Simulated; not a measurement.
**3-layer 1T-SnSeTe (AA) in a perpendicular field**

Aim: how the 3-layer 1T-SnSeTe (AA) screens a field along its normal, and what the field does to its bands. A positive field points along +c.

Method: plane-wave DFT, PBEsol-D3(BJ), built-in PAW, in the first sound run; inputs show where later runs differ.

### Step 1. The starting structure

The cell holds 9 atoms: 3 Te, 3 Sn and 3 Se. Its edges and angles: a = 3.827 Å, b = 3.827 Å, c = 59.212 Å, α = 90.0°, β = 90.0°, γ = 120.0°. Regions: layer 1: 1T-SnSeTe, 3 atoms (1 Te, 1 Sn and 1 Se); layer 2: 1T-SnSeTe, 3 atoms (1 Te, 1 Sn and 1 Se); layer 3: 1T-SnSeTe, 3 atoms (1 Te, 1 Sn and 1 Se). Vacuum lies along c.

### Step 2. Relaxation

The starting cell is a guess, so the in-plane lattice and the atoms are relaxed first, with the slab cut off from its images along the normal.

Input file input.yaml:

```yaml
crystal:
  lattice:
    - [3.8272765, 0.0, 0.0]
    - [-1.91363825, 3.3145186763, 0.0]
    - [0.0, 0.0, 59.2117634703]
  atoms:
    - { symbol: Te, position: [0.6666666667, 0.3333333333, 0.3808364872] }
    - { symbol: Sn, position: [0.0, 0.0, 0.4055718178] }
    - { symbol: Se, position: [0.3333333333, 0.6666666667, 0.4242499522] }
    - { symbol: Te, position: [0.6666666667, 0.3333333333, 0.4782932675] }
    - { symbol: Sn, position: [0.0, 0.0, 0.5030285981] }
    - { symbol: Se, position: [0.3333333333, 0.6666666667, 0.5217067325] }
    - { symbol: Te, position: [0.6666666667, 0.3333333333, 0.5757500478] }
    - { symbol: Sn, position: [0.0, 0.0, 0.6004853784] }
    - { symbol: Se, position: [0.3333333333, 0.6666666667, 0.6191635128] }
  periodic: [true, true, false]
kpoints:
  mp_grid: { grid: [12, 12, 1] }
hamiltonian:
  xc: pbesol
  dispersion: d3bj
scf:
  occupations: { method: fermi_dirac, width: 0.05 }
  convergence: { dr2_threshold: 1.0e-09 }
relax:
  f_tol: 0.004
  max_steps: 90
  cell: {}
output:
  write_potential: true
  write_density: true
  volumetric_format: npy
```

Run with:

```sh
$ dft run input.yaml --threads 4 --pin off --max-ram 12288MiB --backend cpu --events-out ev --progress --plain --runs-dir out
```

Numbers of over 12 decimals in the logs are rounded to 6 here.

The program printed:

```text
Warning: relax.cell: scf.convergence.dr2_threshold = 1e-9 eV is looser than the 1.54804849014e-10 eV advised for a relaxation that steers and ends on the stress (1e-10 eV for each atom of the cell: 9, times the square of relax.cell.stress_2d_tol = 0.05 N/m over 24.1 Å (the atoms' height at the walk's start and 5 Å past either face), 2.074e-2 GPa, over a crystal's default 0.05). What an SCF threshold leaves in a stress goes as its square root, and in the free energy as the threshold itself, and one threshold admits the most on a small cell: [figures from the program's tests cut] Set scf.convergence.dr2_threshold to 1.54804849014e-10 eV or tighter. [rest of the remark cut]
Engine: dft, x86_64-unknown-linux-gnu
Pseudopotentials: kind: paw
Pseudopotential: Te, paw, valence charge 16, recommended cutoff 420 eV (normal), Te.paw
Pseudopotential: Sn, paw, valence charge 14, recommended cutoff 420 eV (normal), Sn.paw
Pseudopotential: Se, paw, valence charge 16, recommended cutoff 420 eV (normal), Se.paw
Functional definition: PBEsol
  exchange = pbesol_x
  correlation = pbesol_c
Crystal: 9 atoms, lattice volume = 751.136 Å³
Basis set: ecut = 420 eV, 14681 PW (Γ), exchange–correlation on 54×54×800 points (8 copies of the dense FFT grid, shifted against one another)
Bands: 83, of which v1, the nominal top of the filled ones, is band 69 counted from 1 (68 counted from 0)
Symmetry: 6 space group operations
Space group: P3m1 (ITA 156), of the structure as read, at distance tolerance 9.1e-5 Å
k-points: 19 of 144 (time reversal used)
Non-local potential: Te, projectors of the file, l = 0: 2, l = 1: 2, l = 2: 2, l = 3: 2
Non-local potential: Sn, projectors of the file, l = 0: 2, l = 1: 2, l = 2: 2, l = 3: 2
Non-local potential: Se, projectors of the file, l = 0: 2, l = 1: 2, l = 2: 3, l = 3: 1
PAW form: soft (Blöchl's): semilocal exchange-correlation on the pseudo side does not see the compensation charge
PAW frozen core: Te, regenerated for the run's functional, and the local potential with it (the file was generated under x = pbe(κ = 0.804, μ = 0.219515), c = pbe(β = 0.066725))
PAW frozen core: Sn, regenerated for the run's functional, and the local potential with it (the file was generated under x = pbe(κ = 0.804, μ = 0.219515), c = pbe(β = 0.066725))
PAW frozen core: Se, regenerated for the run's functional, and the local potential with it (the file was generated under x = pbe(κ = 0.804, μ = 0.219515), c = pbe(β = 0.066725))
PAW one-centre angular grid: Te, 590 points (default); XC on 64 Gauss nodes
PAW one-centre angular grid: Sn, 590 points (default); XC on 64 Gauss nodes
PAW one-centre angular grid: Se, 590 points (default); XC on 64 Gauss nodes
Initial density: superposition of atomic densities (neutral atoms: chi_scale 0, normalization atom), corrected by the library's trained network
Initial wavefunctions: pseudopotential atomic-orbital guess
Functional: x = pbesol(κ = 0.804, μ = 0.123457), c = pbesol(β = 0.046)
SCF iter   1: F=—  HF=-54824.960414 eV  |F-HF|=—  |Δ(HF+E_count)|=         —  Δρ=1.89e-3  dr2=2.19e-1  ethr=1.77e-3  ⟨swp⟩=15.4  Hψ=10299  notcnv=0  defer=40
preconditioner: auto → LDOS  [insulator: Δε(μ)=0.119 eV  Ē_g=10.221 eV  σ=0.050 eV  W_gap=0.53  n_scr=128 (ndim 8)  ℏωp=9.4 eV  f_vac=0.700  D(μ)=1.42/eV (n_scr^D=10)  ε∞_Penn≈1.8  β→1.0]
SCF iter   2: F=—  HF=-54824.955763 eV  |F-HF|=—  |Δ(HF+E_count)|=   4.65e-3  Δρ=1.38e-3  dr2=7.13e-2  ethr=1.59e-4  ⟨swp⟩=4.6  Hψ=3550  notcnv=0  defer=116
SCF iter   3: F=—  HF=-54824.945619 eV  |F-HF|=—  |Δ(HF+E_count)|=   1.01e-2  Δρ=5.36e-4  dr2=3.01e-2  ethr=5.17e-5  ⟨swp⟩=3.7  Hψ=2797  notcnv=0  defer=116
SCF iter   4: F=—  HF=-54824.942638 eV  |F-HF|=—  |Δ(HF+E_count)|=   2.98e-3  Δρ=2.62e-4  dr2=3.23e-3  ethr=2.18e-5  ⟨swp⟩=2.5  Hψ=2153  notcnv=0  defer=116
SCF iter   5: F=—  HF=-54824.942215 eV  |F-HF|=—  |Δ(HF+E_count)|=   4.22e-4  Δρ=6.42e-5  dr2=5.52e-4  ethr=2.34e-6  ⟨swp⟩=3.1  Hψ=2586  notcnv=0  defer=116
SCF iter   6: F=—  HF=-54824.942169 eV  |F-HF|=—  |Δ(HF+E_count)|=   4.61e-5  Δρ=2.56e-5  dr2=3.19e-5  ethr=4.00e-7  ⟨swp⟩=2.8  Hψ=2130  notcnv=0  defer=110
SCF iter   7: F=—  HF=-54824.942189 eV  |F-HF|=—  |Δ(HF+E_count)|=   1.98e-5  Δρ=1.04e-5  dr2=2.91e-6  ethr=2.31e-8  ⟨swp⟩=3.3  Hψ=2939  notcnv=0  defer=110
SCF iter   8: F=—  HF=-54824.942145 eV  |F-HF|=—  |Δ(HF+E_count)|=   4.41e-5  Δρ=3.62e-6  dr2=3.53e-7  ethr=2.11e-9  ⟨swp⟩=3.0  Hψ=2981  notcnv=0  defer=110
SCF iter   9: F=—  HF=-54824.942145 eV  |F-HF|=—  |Δ(HF+E_count)|=   5.96e-8  Δρ=1.40e-6  dr2=3.32e-8  ethr=2.56e-10  ⟨swp⟩=3.4  Hψ=3173  notcnv=0  defer=110
SCF iter  10: F=—  HF=-54824.942145 eV  |F-HF|=—  |Δ(HF+E_count)|=   1.28e-8  Δρ=5.32e-7  dr2=4.34e-9  ethr=2.41e-11  ⟨swp⟩=4.1  Hψ=3578  notcnv=0  defer=110
SCF iter  11: F=-54824.942145 eV  HF=-54824.942145 eV  |F-HF|=1.12e-9  |Δ(HF+E_count)|=   7.64e-9  Δρ=1.60e-7  dr2=7.47e-10  ethr=1.00e-12  ⟨swp⟩=12.4  Hψ=11460  notcnv=0
SCF 1 converged in 11 iterations: F = -54824.942145 eV  dr2 = 7.47e-10
  greatest PAW one-centre occupation: 1.000 electrons in one spin orbital (limit 2), on the Se atom at site 5 (counted from 0), in its partial waves of l = 2
relax step   1: F+E_penalty+E_count = -54824.94214512 eV  Δ(F+E_penalty+E_count) = +0.000e0 eV  max|allowed force component| = 5.069e0 eV/Å  Δτ_max = 0.0000 Å  P = +45.881 N/m  Ω = 751.136 Å³  fix = [c, alpha, beta]  reactions: c +0.000 N/m  (11 SCF iters, accepted)
Crystal: 9 atoms, lattice volume = 774.695 Å³
Basis set: ecut = 420 eV, 15317 PW (Γ), exchange–correlation on 54×54×800 points (8 copies of the dense FFT grid, shifted against one another)
Initial density: handed on by an earlier stage of this run
Initial wavefunctions: those handed on with the density
iter 1 solved again at ethr=2.17e-4 eV; its pass at ethr=3.10e-3 eV (dr2=2.99e-1 eV) is discarded
SCF iter   1: F=—  HF=-54829.635339 eV  |F-HF|=—  |Δ(HF+E_count)|=         —  Δρ=5.12e-3  dr2=2.98e-1  ethr=2.17e-4  ⟨swp⟩=5.8  Hψ=9227  notcnv=0  defer=4
preconditioner: auto → LDOS  [metal: Δε(μ)=0.036 eV  Ē_g=9.618 eV  σ=0.050 eV  W_gap=0.18  n_scr=128 (ndim 8)  ℏωp=9.2 eV  f_vac=0.694  D(μ)=1.61/eV (n_scr^D=10)  β→1.0]
SCF iter   2: F=—  HF=-54829.605047 eV  |F-HF|=—  |Δ(HF+E_count)|=   3.03e-2  Δρ=2.03e-3  dr2=1.02e-1  ethr=2.16e-4  ⟨swp⟩=5.6  Hψ=3734  notcnv=0  defer=18
SCF iter   3: F=—  HF=-54829.580371 eV  |F-HF|=—  |Δ(HF+E_count)|=   2.47e-2  Δρ=8.16e-4  dr2=1.91e-2  ethr=7.40e-5  ⟨swp⟩=3.9  Hψ=3780  notcnv=0  defer=25
[...]
relax step  15: F+E_penalty+E_count = -54831.07614395 eV  Δ(F+E_penalty+E_count) = +9.848e-5 eV  max|allowed force component| = 5.919e-3 eV/Å  Δτ_max = 0.0139 Å  P = +0.002 N/m  Ω = 801.947 Å³  energy of the carried Pulay correction = -6.119e-3 eV  fix = [c, alpha, beta]  reactions: c +0.000 N/m  (7 SCF iters, accepted)
relax step  16: F+E_penalty+E_count = -54831.07617256 eV  Δ(F+E_penalty+E_count) = -2.862e-5 eV  max|allowed force component| = 3.249e-3 eV/Å  Δτ_max = 0.0029 Å  P = -0.005 N/m  Ω = 801.746 Å³  energy of the carried Pulay correction = -6.095e-3 eV  fix = [c, alpha, beta]  reactions: c -0.000 N/m  (5 SCF iters, accepted)
relax step  17: F+E_penalty+E_count = -54831.07991930 eV  Δ(F+E_penalty+E_count) = -3.747e-3 eV  max|allowed force component| = 4.063e-3 eV/Å  Δτ_max = 0.0000 Å  P = -0.056 N/m  Ω = 801.746 Å³  fix = [c, alpha, beta]  reactions: c -0.000 N/m  stress off target by 5.61e-2 N/m on what of the cell is left free  SCF on the basis re-selected at this cell (its energy is not comparable with the rows above)  (6 SCF iters)
relax step  18: F+E_penalty+E_count = -54831.08008072 eV  Δ(F+E_penalty+E_count) = -1.614e-4 eV  max|allowed force component| = 4.763e-3 eV/Å  Δτ_max = 0.0172 Å  P = -0.023 N/m  Ω = 799.937 Å³  energy of the carried Pulay correction = +1.249e-4 eV  fix = [c, alpha, beta]  reactions: c -0.000 N/m  (7 SCF iters, accepted)
relax step  19: F+E_penalty+E_count = -54831.08008288 eV  Δ(F+E_penalty+E_count) = -2.163e-6 eV  max|allowed force component| = 1.818e-3 eV/Å  Δτ_max = 0.0030 Å  P = -0.001 N/m  Ω = 799.998 Å³  energy of the carried Pulay correction = +1.206e-4 eV  fix = [c, alpha, beta]  reactions: c -0.000 N/m  (6 SCF iters, accepted)
iter 1 solved again at ethr=2.06e-6 eV; its pass at ethr=3.10e-3 eV (dr2=2.85e-3 eV) is discarded
SCF iter   1: F=—  HF=-54831.079999 eV  |F-HF|=—  |Δ(HF+E_count)|=         —  Δρ=2.02e-6  dr2=2.35e-8  ethr=2.06e-6  ⟨swp⟩=5.9  Hψ=14281  notcnv=0  defer=1
eigensolver tolerance schedule: the retry pair's looser diagonalisation over-reported the residual by 121022.21 of it (diagonalisation noise at an unbounded share of the residual, at the tolerance the schedule requests for it); recorded, not acted on — ethr = c·dr2/N_el stays at c = 1.0e-1
preconditioner: auto → LDOS  [metal: Δε(μ)=0.011 eV  Ē_g=9.062 eV  σ=0.050 eV  W_gap=0.05  n_scr=140 (ndim 8)  ℏωp=9.1 eV  f_vac=0.692  D(μ)=4.03/eV (n_scr^D=16)  β→1.0]
SCF iter   2: F=—  HF=-54831.079960 eV  |F-HF|=—  |Δ(HF+E_count)|=   3.92e-5  Δρ=2.16e-6  dr2=4.72e-8  ethr=1.71e-11  ⟨swp⟩=6.8  Hψ=6397  notcnv=0  defer=1
SCF iter   3: F=—  HF=-54831.079960 eV  |F-HF|=—  |Δ(HF+E_count)|=   5.44e-9  Δρ=7.63e-7  dr2=4.18e-9  ethr=1.71e-11  ⟨swp⟩=2.4  Hψ=2720  notcnv=0  defer=1
SCF iter   4: F=—  HF=-54831.079960 eV  |F-HF|=—  |Δ(HF+E_count)|=   1.43e-9  Δρ=4.20e-7  dr2=1.75e-9  ethr=3.03e-12  ⟨swp⟩=2.9  Hψ=2397  notcnv=0  defer=1
SCF iter   5: F=-54831.079960 eV  HF=-54831.079960 eV  |F-HF|=1.51e-9  |Δ(HF+E_count)|=  7.28e-12  Δρ=1.07e-7  dr2=1.65e-10  ethr=1.00e-12  ⟨swp⟩=18.6  Hψ=12451  notcnv=0
SCF 20 converged in 5 iterations: F = -54831.079960 eV  dr2 = 1.65e-10
relax step  20: F+E_penalty+E_count = -54831.07996014 eV  Δ(F+E_penalty+E_count) = +1.227e-4 eV  max|allowed force component| = 1.826e-3 eV/Å  Δτ_max = 0.0000 Å  P = -0.001 N/m  Ω = 799.998 Å³  fix = [c, alpha, beta]  reactions: c -0.000 N/m  stress off target by 5.63e-4 N/m on what of the cell is left free  SCF on the basis re-selected at this cell (its energy is not comparable with the rows above)  (5 SCF iters)
basis re-selected at this cell: Δ(F+E_penalty+E_count) = +1.227e-4 eV, ΔP = +0.000 N/m vs the last step (what re-selecting the basis moved, of the pressure what is left beyond the Pulay correction that the steps carried, after the strain that the cell walked since its last selection, with what the two solves' SCF thresholds leave and, on support functions, any second-order correction that the steps lacked; it is no m [...]
WARN: The output density's exchange-correlation potential varies sharply where the density is thin. Do not read a vacuum level from v_tot or v_xc, or from such a field of the output density. On a cell that repeats whose density bears no net charge and no dipole along the vacuum's axis use v_es (v_loc + v_h of the components); under efield.dipole_correction with no amplitude use v_es + v_field, which holds any externa [...]
SCF converged after 5 iterations
Free energy (F): -54831.079960 eV
Harris-Foulkes:  -54831.079960 eV  (|F-HF|=1.51e-9)
Internal energy: -54831.047835 eV  (E = F + TS)
E sigma→0 (E₀):  -54831.063898 eV
Entropy (-TS):   -0.032125 eV (-3.569 meV/atom)
Fermi energy:    -5.139787 eV
--- Per-component energies (eV) ---
  E_band       = -4144.685372
  E_kinetic    = 1463.998274
  E_local      = -1184728.503982  (includes V_loc(G=0)·N_el)
  E_nonlocal   = -2789.283837
  E_hartree    = 592185.728382
  E_xc         = -1817.709863
  E_vxc        = -897.947198  (∫ρ·V_xc dr)
  E_paw        = -31561.175771  (= ΣΔE_a)
  E_vpaw       = -1564.405675  (= ΣTr[D̂ρ^β])
  E_aug_tail   = -0.002356  (compensation charges beyond the density's cutoff)
  E_ewald      = 572414.011387
  E_disp       = -3.114386  (pairwise vdW)
  E_core_change = 5.004316  (= ΣΔE_core)
  E_smearing   = -0.032125  (= −TS)
  E_closure    = -0.000000  (closes the sum)
  Σ components = -54831.079960   (vs F -54831.079960, Δ=0.00e0)
--- Forces (eV/Å), atoms counted from 1 ---
  atom   1  Te     0.00000000     0.00000000     0.00098221
  atom   2  Sn     0.00000000     0.00000000    -0.00114102
  atom   3  Se    -0.00000000     0.00000000     0.00026793
  atom   4  Te     0.00000000    -0.00000000     0.00100437
  atom   5  Sn     0.00000000     0.00000000    -0.00182589
  atom   6  Se     0.00000000     0.00000000     0.00014225
  atom   7  Te     0.00000000    -0.00000000     0.00086698
  atom   8  Sn    -0.00000000     0.00000000    -0.00008014
  atom   9  Se     0.00000000     0.00000000    -0.00021628
  max |Σ_I F_I| component: 4.06e-7 eV/Å
--- 2D stress c σ (N/m, compression-positive) ---
       -0.000563      -0.000000      -0.000000
       -0.000000      -0.000563       0.000000
       -0.000000       0.000000      -0.000000
  P = ½ c Tr σ = -0.0006 N/m
--- Band table (eV; the first three rows and the last of 19) ---
  k-point 0: bands = [... 65 lower, -5.2577, -5.2577, -5.1317, -5.1317, -4.8674, -4.0885, -3.4185, -2.6444, ... 10 higher]
  k-point 1: bands = [... 65 lower, -5.5467, -5.4009, -5.2894, -5.1422, -4.2383, -3.8456, -3.5703, -2.4019, ... 10 higher]
  k-point 2: bands = [... 65 lower, -5.7948, -5.4115, -5.1588, -5.1269, -4.5178, -3.9309, -3.5027, -2.3168, ... 10 higher]
  k-point 18: bands = [... 65 lower, -6.6972, -6.3814, -5.6803, -5.6559, -5.3704, -4.5837, -3.5660, -1.9777, ... 10 higher]
  the weakly bound empty levels are not read free of the cell's end (no_gap_told)
--- Relaxed structure (18 steps of the walk, 16 accepted, 2 SCFs on fresh bases) ---
  F+E_penalty+E_count = -54831.07996014 eV   max|allowed force component| = 1.826e-3 eV/Å   (the final SCF, on the basis selected at the relaxed cell)
  cell:  # Å, volume = 799.9984 Å³
    - [3.949801, 9.068655072405076e-18, 0]
    - [-1.974901, 3.420628, 0]
    - [0, 0, 59.2117634703]
  atoms:
    - { symbol: Te, position: [0.666667, 0.333333, 0.375852] }
    - { symbol: Sn, position: [0, 0, 0.406082] }
    - { symbol: Se, position: [0.333333, 0.666667, 0.433071] }
    - { symbol: Te, position: [0.666667, 0.333333, 0.471817] }
    - { symbol: Sn, position: [0, 0, 0.502475] }
    - { symbol: Se, position: [0.333333, 0.666667, 0.529403] }
    - { symbol: Te, position: [0.666667, 0.333333, 0.567526] }
    - { symbol: Sn, position: [0, 0, 0.598487] }
    - { symbol: Se, position: [0.333333, 0.666667, 0.624374] }
```

Run time: 10 min. Hardware: 4 threads of Intel Xeon Platinum 8259CL at 2.50GHz (Skylake/Cascade Lake), shared host; peak memory 2.4 GiB; 39 min of CPU time.

Relaxation path:

```tsv
step	energy less that of the first step (eV)	largest force component (eV/Å)	volume (Å³)
1	0.0000	5.0690	751.14
2	-4.6339	2.7092	774.69
3	-5.9694	0.6087	765.75
4	-6.1111	0.2538	778.40
5	-6.1271	0.1306	780.10
6	-6.1330	0.0574	779.81
7	-6.1334	0.0194	780.29
8	-6.1336	0.0203	781.41
9	-6.1340	0.0358	789.53
10	-6.1316	0.0456	807.32
11	-6.1337	0.0153	795.20
12	-6.1340	0.0286	800.45
13	-6.1328	0.0550	805.38
14	-6.1341	0.0167	800.43
15	-6.1340	0.0059	801.95
16	-6.1340	0.0032	801.75
17*	-6.1378	0.0041	801.75
18	-6.1379	0.0048	799.94
19	-6.1379	0.0018	800.00
20*	-6.1378	0.0018	800.00
```

Relaxation steps marked * repeat the geometry before them on a plane-wave basis chosen anew for their cell, so energy and pressure can jump there. Relaxation steps 10, 13 were tried and not accepted.

Forces are held to the 6 operations that the run works with; a distortion that breaks them can't arise in this run.

```tsv
cell as run	before	after	change
a (Å)	3.827	3.950	+3.2 %
b (Å)	3.827	3.950	+3.2 %
```

The atoms that moved most (Å, along periodic axes as changes of fractional coordinates times the final cell, across vacuum about the mean position):

```tsv
atom	dx	dy	dz	length
Se3	0.000	0.000	0.522	0.522
Te7	0.000	0.000	-0.487	0.487
Se6	0.000	0.000	0.456	0.456
Te4	0.000	0.000	-0.383	0.383
Se9	0.000	0.000	0.308	0.308
Te1	0.000	0.000	-0.295	0.295
Sn8	0.000	0.000	-0.118	0.118
Sn5	0.000	0.000	-0.033	0.033
```

This step gave:

| Quantity | Value |
| --- | --- |
| energy at zero smearing | -54831.0639 eV |

The lattice constant a goes from 3.827 to 3.950 Å.

(Part 1 of 3 ends here.)

[Logs are printed without paths, hosts, clocks, repeated set-up lines and the standing remarks that a program may print on its own settings, such as how far it seeks lower states.]

[Hosts, paths, dates, database ids (printed as entryN), source tags and the programs' standing remarks are cut or masked in the printed files.]

[Maps of the electrostatic potential energy from the program leave out the sawtooth potential of an applied field or a dipole correction, so their vacuum need not be flat; planar profiles and work functions include it.]
